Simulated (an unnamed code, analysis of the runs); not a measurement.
**Scatterers in a linear Ag chain**

Aim: how strongly do single defects scatter electrons in this chain?

Method: DFT PBEsol, plane waves, PAW; relaxation of a chain's period, in the first sound run; inputs show where later runs differ, in the unnamed code.

Report form: the programs' logs are mostly left out.

## (1) Set-up

The cell holds 1 atom: 1 Ag. Its edges and angles: a = 7.500 Å, b = 7.500 Å, c = 2.697 Å, α = 90.0°, β = 90.0°, γ = 90.0°. Vacuum lies along a and b. The structure's axis is c.

## (2) Relaxation of atoms and period

Band widths follow the bond lengths, so the chain is relaxed first. The atoms and the third cell vector are free; the box across stays fixed as vacuum. Moments are seeded so that a magnetic state can form if it lies lower. A Fermi-Dirac smearing is set since the result may be a metal. The pressure printed is a third of the stress's trace over the whole box, vacuum included; only the stress along the axis is relaxed.

input.yaml reads:

```yaml
crystal:
  lattice:
    - [7.5, 0.0, 0.0]
    - [0.0, 7.5, 0.0]
    - [0.0, 0.0, 2.697]
  atoms:
    - { symbol: Ag, position: [0.5, 0.5, 0.0], spin: 0.5 }
magnetization:
  spin_polarized: true
kpoints:
  mp_grid: { grid: [1, 1, 30] }
scf:
  occupations: { method: fermi_dirac, width: 0.05 }
hamiltonian:
  xc: pbesol
relax:
  cell: { fix: [a, b, alpha, beta, gamma] }
  max_steps: 60
```

Started as:

```console
$ dft run input.yaml --threads 4 --pin off --max-ram 8192MiB --backend cpu --events-out ev --progress --plain --runs-dir out
```

Elapsed: 4.9 s, on 4 threads of Intel Xeon 6975P-C (Granite Rapids), shared host; peak memory 0.48 GiB.

Relaxation path:

```csv
step,energy less that of the first step (eV),largest force component (eV/Å),pressure (GPa),volume (Å³)
1,0.0000,0.0000,-0.48,151.71
2,-0.0178,0.0000,-0.29,148.60
3,-0.0228,0.0000,-0.02,145.14
4,-0.0233,0.0000,-0.09,146.01
5*,-0.0230,0.0000,-0.09,146.01
```

Relaxation steps marked * repeat the geometry before them on a plane-wave basis chosen anew for their cell, so energy and pressure can jump there.

```csv
cell as run,before,after,change
c (Å),2.697,2.596,-3.8 %
```

Final coordinates:

```xyz
1
Lattice="7.5000 0.0000 0.0000 0.0000 7.5000 0.0000 0.0000 0.0000 2.5958" Properties=species:S:1:pos:R:3
Ag    3.7500    3.7500    0.0000
```

Numbers from this step:

| Quantity | Value |
| --- | --- |
| energy at zero smearing | -7520.5043 eV |
| cell length along the wire | 2.596 Å |

The cell's length comes to 2.596 Å with no moment.

## (3) The perfect wire

This step: DFT PBEsol, plane waves, PAW; channels and complex bands of a perfect chain (unnamed code).

At the relaxed period the Bloch states of the perfect chain are found at each energy: those that move forward count the open channels, and those that decay describe how a disturbance dies away inside the wire itself. An energy step of 0.035 eV is under the 0.039 eV that the program asks for its thermal average at 300 K.

input.yaml, the sections that differ from step 2:

```yaml
crystal:
  lattice:
    - [7.5, 0.0, 0.0]
    - [0.0, 7.5, 0.0]
    - [0.0, 0.0, 2.5958089705]
  atoms:
    - { symbol: Ag, position: [0.5, 0.5, 0.0] }
kpoints:
  mp_grid: { grid: [1, 1, 31] }
output:
  transmission:
    e_range: [-2, 2]
    de: 0.035
    kmesh: [1, 1]
    reduced_basis: true
    leads: [[0, 0]]
# scf, hamiltonian: as in step 2
# magnetization: removed
# relax: removed
```

Elapsed: 5.3 s, on 4 threads; peak memory 0.5 GiB.

This step gave:

| Property | Result |
| --- | --- |
| energy at zero smearing | -7520.5023 eV |
| channels at the energy nearest the Fermi level, one spin | 1 |
| conductance of the lead as this run defines it | 1.0000 G₀ |
| band gap | 0 eV |

The open channels of the lead, one spin by energy, zero at the Fermi level:

```csv
energy (eV),"open channels of the lead, one spin"
-2.000,3
-1.895,3
-1.790,1
-1.685,1
-1.615,0
-1.510,0
-1.405,0
-1.300,0
-1.195,0
-1.090,1
-0.985,1
-0.915,1
-0.810,1
-0.705,1
-0.600,1
-0.495,1
-0.390,1
-0.285,1
-0.215,1
-0.110,1
-0.005,1
0.100,1
0.205,1
0.310,1
0.415,1
0.485,1
0.590,1
0.695,1
0.800,1
0.905,1
1.010,1
1.115,1
1.185,1
1.290,1
1.395,1
1.500,1
1.605,1
1.710,1
1.815,1
1.885,1
```

The slowest values at each energy, most degenerate partners merged, listed up to 1.5 1/Å. Im kz of the slowest decaying states against energy, zero at the Fermi level:

```csv
energy (eV),decay 1 (Å⁻¹),decay 2 (Å⁻¹),decay 3 (Å⁻¹),decay 4 (Å⁻¹)
-2.0000,0.560,0.719,0.719,1.38
-1.7550,0.129,0.469,0.840,0.840
-1.5100,0.165,0.254,0.357,0.928
-1.2650,0.190,0.288,0.324,0.996
-0.9850,0.379,0.384,1.06,1.06
-0.7400,0.414,0.451,1.10,1.11
-0.4950,0.440,0.509,1.14,1.14
-0.2500,0.459,0.559,1.18,1.18
-0.0050,0.473,0.603,1.16,1.21
0.2400,0.482,0.643,1.14,1.22
0.4850,0.486,0.678,1.10,1.20
0.7650,0.486,0.713,1.07,1.17
1.0100,0.481,0.740,1.04,1.15
1.2550,0.472,0.765,1.00,1.13
1.5000,0.458,0.787,0.969,1.11
1.7450,0.440,0.807,0.933,1.09
```

By hand: the program gives 1.3774 × 10^14 S/m² over the cell's cross-section of 56.25 Å² = 5.625 × 10^-19 m², so one cell conducts 7.748 × 10^-5 S. Divided by G0 = 2e²/h = 7.748 × 10^-5 S this is 1.000 G0, a resistance of 12.9 kΩ.

At the computed energy nearest the Fermi level there are 1 channel a spin, and the thermal average gives 1.000 G₀.

## (4) Relaxing the junction, 12 atoms, spin none, defect one Ag replaced by K

This step: DFT PBEsol, plane waves, PAW; relaxation of a junction in a chain, ends held (unnamed code).

System of this step: linear Ag chain, one Ag replaced by K. The cell holds 12 atoms: 11 Ag and 1 K. Its edges and angles: a = 7.500 Å, b = 7.500 Å, c = 32.194 Å, α = 90.0°, β = 90.0°, γ = 90.0°. Regions: held atoms, 7 atoms (7 Ag); free atoms, 5 atoms (4 Ag and 1 K). Vacuum lies along a and b. The structure's axis is c.

5 atoms at the defect are free to relax, while 7 stay where the perfect chain has them, so that the ends still repeat as a lead.

input.yaml reads:

```yaml
crystal:
  lattice:
    - [7.5, 0.0, 0.0]
    - [0.0, 7.5, 0.0]
    - [0.0, 0.0, 32.1937076455]
  atoms:
    - { symbol: Ag, position: [0.5, 0.5, 0.0] }
    - { symbol: Ag, position: [0.5, 0.5, 0.080630942] }
    - { symbol: Ag, position: [0.5, 0.5, 0.161261884] }
    - { symbol: Ag, position: [0.5, 0.5, 0.241892826] }
    - { symbol: Ag, position: [0.5, 0.5, 0.322523768] }
    - { symbol: Ag, position: [0.5, 0.5, 0.403154709] }
    - { symbol: K, position: [0.5, 0.5, 0.5] }
    - { symbol: Ag, position: [0.5, 0.5, 0.596845291] }
    - { symbol: Ag, position: [0.5, 0.5, 0.677476232] }
    - { symbol: Ag, position: [0.5, 0.5, 0.758107174] }
    - { symbol: Ag, position: [0.5, 0.5, 0.838738116] }
    - { symbol: Ag, position: [0.5, 0.5, 0.919369058] }
kpoints:
  mp_grid: { grid: [1, 1, 2] }
scf:
  occupations: { method: fermi_dirac, width: 0.05 }
hamiltonian:
  xc: pbesol
relax:
  constraints: [{ sites: [0, 1, 2, 3, 9, 10, 11] }]
  f_tol: 0.03
  max_steps: 40
```

Run time: 6.4 s. Hardware: 4 threads; peak memory 2.4 GiB; 23 s of CPU time.

Relaxation path:

```csv
step,energy less that of the first step (eV),largest force component (eV/Å)
1,0.0000,0.0792
2,-0.0007,0.0037
```

Forces are held to the 16 operations that the run works with; a distortion that breaks them can't arise in this run.

Numbers from this step:

| Quantity | Value |
| --- | --- |
| energy at zero smearing | -84241.8641 eV |

The largest force component on a free atom ends at 0.004 eV/Å, under the limit of 0.03. K ends nearest to Ag at 3.12 Å and Ag at 3.12 Å.

## (5) Transmission, 12 atoms, spin none, defect one Ag replaced by K

This step: DFT PBEsol, plane waves, PAW; transmission of a junction in a chain (unnamed code).

The cell is now read as a scatterer between two semi-infinite leads, named by two sites one period apart. The scattering states in its self-consistent potential are matched to the leads' states at each energy. One point across is taken, as for a wire in vacuum.

input.yaml reads:

```yaml
crystal:
  lattice:
    - [7.5, 0.0, 0.0]
    - [0.0, 7.5, 0.0]
    - [0.0, 0.0, 32.1937076455]
  atoms:
    - { symbol: Ag, position: [0.5, 0.5, 0.0] }
    - { symbol: Ag, position: [0.5, 0.5, 0.080630942] }
    - { symbol: Ag, position: [0.5, 0.5, 0.161261884] }
    - { symbol: Ag, position: [0.5, 0.5, 0.241892826] }
    - { symbol: Ag, position: [0.5, 0.5, 0.3228069074] }
    - { symbol: Ag, position: [0.5, 0.5, 0.4032070757] }
    - { symbol: K, position: [0.5, 0.5, 0.5] }
    - { symbol: Ag, position: [0.5, 0.5, 0.5967929243] }
    - { symbol: Ag, position: [0.5, 0.5, 0.6771930926] }
    - { symbol: Ag, position: [0.5, 0.5, 0.758107174] }
    - { symbol: Ag, position: [0.5, 0.5, 0.838738116] }
    - { symbol: Ag, position: [0.5, 0.5, 0.919369058] }
kpoints:
  mp_grid: { grid: [1, 1, 4] }
scf:
  occupations: { method: fermi_dirac, width: 0.05 }
hamiltonian:
  xc: pbesol
output:
  transmission:
    e_range: [-2, 2]
    de: 0.035
    kmesh: [1, 1]
    reduced_basis: true
    leads: [[11, 0]]
  dos: { projected: true, e_range: [-4, 3] }
  write_potential: true
  write_density: true
  volumetric_format: npy
  elf: true
```

The job ended after 25 s (4 threads; peak memory 3.2 GiB; 89 s of CPU time).

Numbers from this step:

```yaml
energy_at_zero_smearing: -84241.8753 eV
transmission_at_the_energy_nearest_the_fermi_level_one_spin: 0.3754
step_of_the_lead_s_hamiltonian: 94.9 meV
conductance_of_the_junction: 0.3737 G₀
```

Table of transmission, one spin by energy, zero at the Fermi level:

energy (eV), transmission, one spin and a bar:
```
    -2.00      0.001 
    -1.90      0.000 
    -1.79      0.000 
    -1.69      0.000 
    -1.58      0.000 
    -1.48      0.000 
    -1.37      0.000 
    -1.23      0.000 
    -1.12      0.063 ##
    -1.02      0.088 ###
    -0.92      0.140 #####
    -0.81      0.153 #####
    -0.70      0.141 #####
    -0.60      0.142 #####
    -0.49      0.163 ######
    -0.39      0.206 #######
    -0.28      0.265 #########
    -0.18      0.323 ###########
    -0.07      0.363 ############
    -0.01      0.375 #############
     0.07      0.378 #############
     0.17      0.371 #############
     0.28      0.360 ############
     0.38      0.354 ############
     0.48      0.355 ############
     0.59      0.364 ############
     0.69      0.383 #############
     0.80      0.409 ##############
     0.91      0.442 ###############
     1.01      0.481 ################
     1.11      0.523 ##################
     1.22      0.567 ###################
     1.36      0.627 #####################
     1.47      0.671 #######################
     1.57      0.715 ########################
     1.68      0.758 ##########################
     1.78      0.801 ###########################
     1.89      0.843 #############################
     1.99      0.885 ##############################
```

Open channels of the lead, one spin against energy, zero at the Fermi level:

energy (eV), open channels of the lead, one spin and a bar:
```
   -2.000       3.00 ##############################
   -1.790       1.00 ##########
   -1.615       0.00 
   -1.405       0.00 
   -1.195       0.00 
   -0.985       1.00 ##########
   -0.810       1.00 ##########
   -0.600       1.00 ##########
   -0.390       1.00 ##########
   -0.215       1.00 ##########
   -0.005       1.00 ##########
    0.205       1.00 ##########
    0.415       1.00 ##########
    0.590       1.00 ##########
    0.800       1.00 ##########
    1.010       1.00 ##########
    1.185       1.00 ##########
    1.395       1.00 ##########
    1.605       1.00 ##########
    1.815       1.00 ##########
```

Projected DOS an atom over height of the atomic layer and energy from the Fermi level. Layers: Ag Ag Ag Ag Ag Ag K Ag Ag Ag Ag Ag (hydrogen named only where alone); broadened by a Gaussian of 0.15 eV, since few k-points sample the long cell.

Values in states/eV, 22 rows by 12 columns, each cell a mean:
```
 0.4  0.2  0.1  0.4  0.3  0.1  0.5  0.1  0.3  0.4  0.1  0.2
 0.1  0.2  0.1  0.1  0.2  0.1  0.2  0.1  0.2  0.1  0.1  0.2
 0.0  0.5  0.3  0.1  0.5  0.2  0.3  0.2  0.5  0.1  0.3  0.5
 0.1  0.4  0.2  0.1  0.4  0.1  0.3  0.1  0.4  0.1  0.2  0.4
 0.5  0.1  0.5  0.2  0.3  0.3  0.2  0.3  0.3  0.2  0.5  0.1
 0.6  0.2  0.6  0.3  0.4  0.4  0.3  0.4  0.4  0.3  0.6  0.2
 0.2  0.7  0.2  0.7  0.3  0.5  0.3  0.5  0.3  0.7  0.2  0.7
 0.5  0.5  0.3  0.8  0.2  0.5  0.2  0.5  0.2  0.8  0.3  0.5
 0.9  0.5  0.8  0.9  0.1  0.6  0.2  0.6  0.1  0.9  0.8  0.5
 0.9  1.2  1.3  0.7  0.5  0.9  0.2  0.9  0.5  0.7  1.3  1.2
 1.0  1.1  0.8  0.9  1.7  1.7  0.3  1.7  1.7  0.9  0.8  1.1
 0.4  0.4  0.4  0.6  1.0  0.9  0.2  0.9  1.0  0.6  0.4  0.4
 1.5  1.5  1.4  1.1  0.5  0.2  0.0  0.2  0.5  1.1  1.4  1.5
 2.7  3.1  3.1  3.3  1.6  0.4  0.0  0.4  1.6  3.3  3.1  3.1
 3.0  3.3  2.3  5.0  2.9  0.9  0.0  0.9  2.9  5.0  2.3  3.3
 4.0  8.8  3.4  8.6  3.6  1.5  0.0  1.5  3.6  8.6  3.4  8.8
 8.0  8.2  8.1  6.6  7.0  3.9  0.0  3.9  7.0  6.6  8.1  8.2
 7.6  3.7  8.3  3.8  9.5 10.4  0.0 10.4  9.5  3.8  8.3  3.7
 2.8  2.2  2.6  3.1  3.4  9.8  0.0  9.8  3.4  3.1  2.6  2.2
 2.4  2.2  3.1  2.0  1.2  3.8  0.0  3.8  1.2  2.0  3.1  2.2
 3.7  2.6  3.2  2.3  3.8  4.1  0.0  4.1  3.8  2.3  3.2  2.6
 2.0  1.2  1.7  1.8  3.1  2.8  0.0  2.8  3.1  1.8  1.7  1.2
```
Columns: height of the atomic layer (Å) from 0 to 29.6 (not evenly spaced); rows upwards: energy from the Fermi level (eV) from -3.98 to 1.47.

ELF in the ca plane at fractional y = 0.500, with atoms of Ag and K within 0.2 Å of it. It is the smooth field of the valence electrons, not physical close to the nuclei.

Ten even steps from '0' (0.00) to '9' (0.87), each cell a mean:
```
00000000000000000132210000000000123310000000
00000000000000001122211000000001122210000000
00011000000000001222222100000012222211000000
00111110000000011222332100000012332221100000
11111111111111112222332000000012332222111111
11222211111111122222232000100002322222211111
12222221122222222222222003553002222222222222
12344321224432222444321038997301234442222344
12567531246753224676421169999611246764223676
13689632258974225897421289779711257985224798
13578632257863225787421179889711247874224687
12455421235542223555321059999401235553223455
12233221123322222333221015775101223332222233
11222221112221122222232001221002322222211222
11122111111111112222332000000002332222111111
01111110001110112222332100000012332222110111
00111100000000011222222100000012222221000000
00000000000000001122221000000011222211000000
00000000000000000122211000000001122210000000
00000000000000000233210000000000123310000000
```
Columns run along c (16.0 Å, from fractional 0.20 to 0.70 of the cell), rows up along a (7.5 Å). Atoms in or near the plane, at fractional coordinates: Ag at (0.24, 0.50), Ag at (0.32, 0.50), Ag at (0.40, 0.50), K at (0.50, 0.50), Ag at (0.60, 0.50), Ag at (0.68, 0.50).

Electrostatic potential energy in the ca plane at fractional y = 0.500, with atoms of Ag and K within 0.2 Å of it. With pseudopotentials it is smooth inside the atoms' cores, unlike the true potential.

Ten even steps from '0' (-40 eV) to '9' (3 eV), each cell a mean:
```
99999999999999999999999999999999999999999999
99999999999999999999999999999999999999999999
99999999999999999999999999999999999999999999
99999999999999999999999999999999999999999999
99999999999999999999999999999999999999999999
99999999999999999999999998888999999999999999
99988999998889999888999988778899998889999888
98754689875468997545789886446889875457998645
87310268741025884101588862002688841014885201
85100058620004772000378850000588730002773000
86200158620014873000488851001688730003784100
98532478853247886323689874125788863236886323
99877899987789998777899887667889987778998777
99999999999999999999999988888899999999999999
99999999999999999999999999889999999999999999
99999999999999999999999999999999999999999999
99999999999999999999999999999999999999999999
99999999999999999999999999999999999999999999
99999999999999999999999999999999999999999999
99999999999999999999999999999999999999999999
```
Columns run along c (16.0 Å, from fractional 0.20 to 0.70 of the cell; values clipped at the 3rd and 97th percentile), rows up along a (7.5 Å). Atoms in or near the plane, at fractional coordinates: Ag at (0.24, 0.50), Ag at (0.32, 0.50), Ag at (0.40, 0.50), K at (0.50, 0.50), Ag at (0.60, 0.50), Ag at (0.68, 0.50).

Valence density in the ca plane at fractional y = 0.500, with atoms of Ag and K within 0.2 Å of it. It is the smooth field of the valence electrons, not physical close to the nuclei.

Values in e/Å³, 11 rows by 16 columns, each cell a mean:
```
 0  0  0  0  0  0  0  0  0  0  0  0  0  0  0  0
 0  0  0  0  0  0  0  0  0  0  0  0  0  0  0  0
 0  0  0  0  0  0  0  0  0  0  0  0  0  0  0  0
 0  0  0  0  0  0  0  0  0  0  0  0  0  0  0  0
 1  6  1  3  4  0  5  1  0  2  1  0  4  3  1  6
 2 14  1  7 10  1 13  3  0  3  2  0 10  7  2 14
 0  3  0  1  2  0  3  1  0  1  1  0  2  1  0  3
 0  0  0  0  0  0  0  0  0  0  0  0  0  0  0  0
 0  0  0  0  0  0  0  0  0  0  0  0  0  0  0  0
 0  0  0  0  0  0  0  0  0  0  0  0  0  0  0  0
 0  0  0  0  0  0  0  0  0  0  0  0  0  0  0  0
```
Columns run along c (16.0 Å, from fractional 0.20 to 0.70 of the cell), rows up along a (7.5 Å). Atoms in or near the plane, at fractional coordinates: Ag at (0.24, 0.50), Ag at (0.32, 0.50), Ag at (0.40, 0.50), K at (0.50, 0.50), Ag at (0.60, 0.50), Ag at (0.68, 0.50).

By hand: the program gives 5.1480 × 10^13 S/m² over the cell's cross-section of 56.25 Å² = 5.625 × 10^-19 m², so one cell conducts 2.896 × 10^-5 S. Divided by G0 = 2e²/h = 7.748 × 10^-5 S this is 0.374 G0, a resistance of 34.5 kΩ.

The conductance is 0.374 G₀, with 1 channel a spin open in the lead. The lead's Hamiltonian steps by 94.9 meV, which the program calls too much for a lead. The largest term of the program's error estimate is 5 %.

## (6) Conductance and thermopower from T(E), 12 atoms

This step: Landauer integrals over the computed T(E), interpolated linearly between its energies (analysis of the runs above).

Conductance and thermopower are moments of T(E) over the thermal window; sliding the window along E stands for a gate that leaves T(E) rigid.

This step gave:

| Quantity | Value |
| --- | --- |
| conductance at 300 K, interpolated from T(E) | 0.3735 G₀ |
| thermopower at 300 K | -1.989 μV/K |
| Lorenz number over L0 | 0.9820 |

T(E) held rigid; rough near sharp steps of T(E). Table of conductance at 300 K by shift of the leads' level:

```csv
shift of the leads' level (eV),conductance at 300 K (G₀)
-1.25,0.00341
-1.15,0.0444
-1.10,0.0639
-1.00,0.0997
-0.95,0.122
-0.85,0.149
-0.80,0.150
-0.70,0.142
-0.60,0.144
-0.55,0.151
-0.45,0.181
-0.40,0.203
-0.30,0.256
-0.25,0.285
-0.15,0.335
-0.05,0.366
0.00,0.374
0.10,0.375
0.15,0.372
0.25,0.363
0.30,0.359
0.40,0.354
0.45,0.354
0.55,0.361
0.65,0.375
0.70,0.385
0.80,0.410
0.85,0.425
0.95,0.459
1.00,0.477
1.10,0.517
1.20,0.559
1.25,0.580
1.35,0.623
1.40,0.644
1.50,0.686
1.55,0.707
1.65,0.748
```

T(E) held rigid; rough near sharp steps of T(E). Thermopower at 300 K against shift of the leads' level:

```csv
shift of the leads' level (eV),thermopower at 300 K (μV/K)
-1.25,-327
-1.15,-78.9
-1.10,-38.2
-1.00,-31.7
-0.95,-24.5
-0.85,-4.68
-0.80,1.60
-0.70,2.63
-0.60,-5.31
-0.55,-9.67
-0.45,-15.8
-0.40,-17.0
-0.30,-16.1
-0.25,-14.2
-0.15,-9.14
-0.05,-4.06
0.00,-1.99
0.10,0.818
0.15,1.54
0.25,1.80
0.30,1.47
0.40,0.265
0.45,-0.495
0.55,-2.08
0.65,-3.52
0.70,-4.13
0.80,-5.07
0.85,-5.41
0.95,-5.79
1.00,-5.86
1.10,-5.80
1.20,-5.55
1.25,-5.37
1.35,-5.00
1.40,-4.80
1.50,-4.45
1.55,-4.29
1.65,-4.01
```

The two levels move by half the bias each and T(E) is held rigid. The current from the zero-bias T(E) by bias:

```csv
bias (V),current from the zero-bias T(E) (μA)
0.000,0
0.100,2.89
0.200,5.74
0.300,8.52
0.400,11.2
0.500,13.8
0.600,16.2
0.700,18.5
0.800,20.8
0.900,22.9
1.000,24.9
1.100,26.9
1.200,28.9
1.300,30.9
1.400,32.9
1.500,35.0
1.600,37.1
1.700,39.3
1.800,41.5
1.900,43.8
2.000,46.0
```

By hand, Mott's formula: S = −(π²k²T/3e) d ln T/dE, and π²k²T/3e = 7.33 μV/K × eV at 300 K. The computed T is 0.363 at -0.075 eV and 0.378 at +0.065 eV, so d ln T/dE ≈ 0.284 per eV and S ≈ -2.08 μV/K, against -1.99 from the integrals.

The thermopower is -1.99 μV/K. The Lorenz ratio is 0.98, where the Wiedemann-Franz law gives 1. Moving the level by up to 0.1 eV either way gives -6.5 to 0.82 μV/K.

(Continued in part 2 of 2.)

[Logs are printed without paths, hosts, clocks, repeated set-up lines and the standing remarks that a program may print on its own settings, such as how far it seeks lower states.]

[Hosts, paths, dates, database ids (printed as entryN), source tags and the programs' standing remarks are cut or masked in the printed files.]
